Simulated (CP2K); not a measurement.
Consider 3-formylthiophene at its PBE geometry (Å).

```xyz
11

O    -2.3932   -1.2201    0.3908
C    -1.8595   -0.1325    0.1877
C    -0.4152    0.0756    0.0274
C     0.5854   -0.9447    0.1019
C     1.8485   -0.4505   -0.0926
S     1.8293    1.2548   -0.3690
C     0.1317    1.3260   -0.2256
H    -2.4770    0.7963    0.1095
H     0.3528   -1.9894    0.2921
H     2.7937   -0.9851   -0.0926
H    -0.3966    2.2698   -0.3297
```

Method: CP2K XAS_TDP, all-electron GAPW, PBEh(45%), aug-cc-pVDZ, TDA, GW2X-corrected core level, ZORA, spin–orbit coupling.

Q: Where do the S L₂,₃-edge lines lie, and how strong are they?

Leading lines: S6 167.61 eV. The leading line of an atom is its first one with 35 % of the strongest within 2.5 eV of its lowest line over the strength cut. Core ionisation energies at this level: S6 171.73/171.82/172.88 eV; the 2p½ level lies 1.10 eV above the 2p3/2 pair.

The first six lines of each atom with a strength over 0.0003:

```csv
atom,energy (eV),states,"strength, one atom",above the computed threshold
S6 (bonded to 2 C),167.08,2,0.0004,
,167.61,1,0.0021,
,167.87,1,0.0019,
,168.29,1,0.0003,
,168.67,2,0.0017,
,168.97,1,0.0034,
```

Lines are vertical, at one geometry, with no vibrational structure. GW2X ionisation energies and lines can be off by 1 to 2 eV either way, and a good line position may hide errors that cancel. Rydberg lines, and the discretised continuum above threshold, depend on the basis and the box.

Run time: 36 s on 2 threads of Arm Neoverse V1, shared host (CP2K, core-level spectrum, PBEh(45%), all-electron, C5H4OS, 11 atoms, basis aug-cc-pVDZ).

[Banner, clock and machine lines of the logs are left out without a mark of their own.]

[Logs are printed without paths, hosts, clocks, repeated set-up lines and the standing remarks that a program may print on its own settings, such as how far it seeks lower states.]

[Hosts, paths, dates, database ids (printed as entryN), source tags and the programs' standing remarks are cut or masked in the printed files.]
